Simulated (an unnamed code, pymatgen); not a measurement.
# Indexing a powder pattern

Radiation: Cu Kα1 X-rays, λ = 1.54056 Å. One phase. It contains Cd, Cu and S.

The pattern is calculated, not measured: kinematic powder X-ray diffraction, neutral independent atoms without anomalous dispersion, Lorentz-polarisation factor of an unpolarised beam without monochromator (pymatgen; isotropic B of 0.99 Å² (Cd), 1.28 Å² (Cu) and 1.78 Å² (S)). Listed are lines of intensity 0.1 or more between 0° and 40°.

```csv
2θ (°),d (Å),I
14.012,6.3154,6.8
15.938,5.5562,4.1
16.148,5.4842,21.8
24.929,3.5689,21.6
25.435,3.4990,71.3
25.839,3.4452,53.1
28.238,3.1577,33.3
28.708,3.1071,12.8
29.077,3.0684,46.4
29.727,3.0028,100.0
29.845,2.9913,38.5
32.194,2.7781,3.4
32.629,2.7421,20.3
35.913,2.4985,20.1
36.210,2.4787,51.9
38.018,2.3649,13.8
38.272,2.3498,3.7
38.666,2.3267,20.5
38.740,2.3225,10.5
```

**Task.** Index the lines, give the cell and say what the absences tell of the space group.

The lines index on monoclinic axes, where 1/d² = h²a*² + k²b*² + l²c*² + 2hl a*c* cos β*. Least squares over the listed lines gives a*² = 0.032392, b*² = 0.078512, c*² = 0.025073 and 2a*c* cos β* = 0.024216 Å⁻².

```
2θ (°)  1/d² obs     hkl  1/d² calc
14.012   0.02507     001    0.02507
15.938   0.03239     100    0.03239
16.148   0.03325  1 0 -1    0.03325
24.929   0.07851     010    0.07851
25.435   0.08168     101    0.08168
25.839   0.08425  1 0 -2    0.08425
28.238   0.10029     002    0.10029
28.708   0.10359     011    0.10359
29.077   0.10621  2 0 -1    0.10621
29.727   0.11090     110    0.11090
29.845   0.11176  1 1 -1    0.11176
32.194   0.12957     200    0.12957
32.629   0.13300  2 0 -2    0.13299
35.913   0.16019     111    0.16019
36.210   0.16276  1 1 -2    0.16276
38.018   0.17881     012    0.17880
38.272   0.18111     102    0.18111
38.666   0.18472  2 1 -1    0.18472
38.740   0.18540  1 0 -3    0.18540
```

Cell: a = 6.1378 Å, b = 3.5689 Å, c = 6.9763 Å, β = 115.14°; volume 138.3 Å³. Other choices of a and c in the same plane describe the same lattice.

In the true structure no condition holds for general hkl: the lattice is primitive. The space group sets no further condition on zones or rows. Absences alone leave P2, Pm and P2/m; intensities must choose among them.

The lines alone don't give the cell's content. In the model, 1 formula unit of CdCu2S4 fills the cell, 19.8 Å³ a site, density 4.41 g/cm³.

The structure behind the pattern is CdCu2S4 in Pm (no. 6):

```
site  atom       x    y       z
  1b    Cd  0.6797  1/2  0.5265
  1a    Cu  0.0356    0  0.0753
  1b    Cu  0.3911  1/2  0.8890
  1b     S  0.7780  1/2  0.9173
  1a     S  0.9329    0  0.4242
  1a     S  0.2808    0  0.6610
  1b     S  0.3036  1/2  0.1675
```

The structure is made up (other elements in a known structure type) and was relaxed with DFT (PBE) in that symmetry; it need not be stable.

Measured cost of the runs behind these results (CdCu2S4), all on 4 threads of Intel Xeon Platinum 8581C at 2.10GHz (Emerald Rapids), shared host:

| program | run | level | atoms | k-mesh | cutoff | wall time |
| --- | --- | --- | --- | --- | --- | --- |
| pymatgen | X-ray powder pattern | – | – | – | – | 1.2 s |
| unnamed code | cell relaxation | PBE, spin-polarised | 7 | 5×7×4 | 420 eV | 3.4 min |

[Logs are printed without paths, hosts, clocks, repeated set-up lines and the standing remarks that a program may print on its own settings, such as how far it seeks lower states.]

[A formula made up here can match a known compound.]
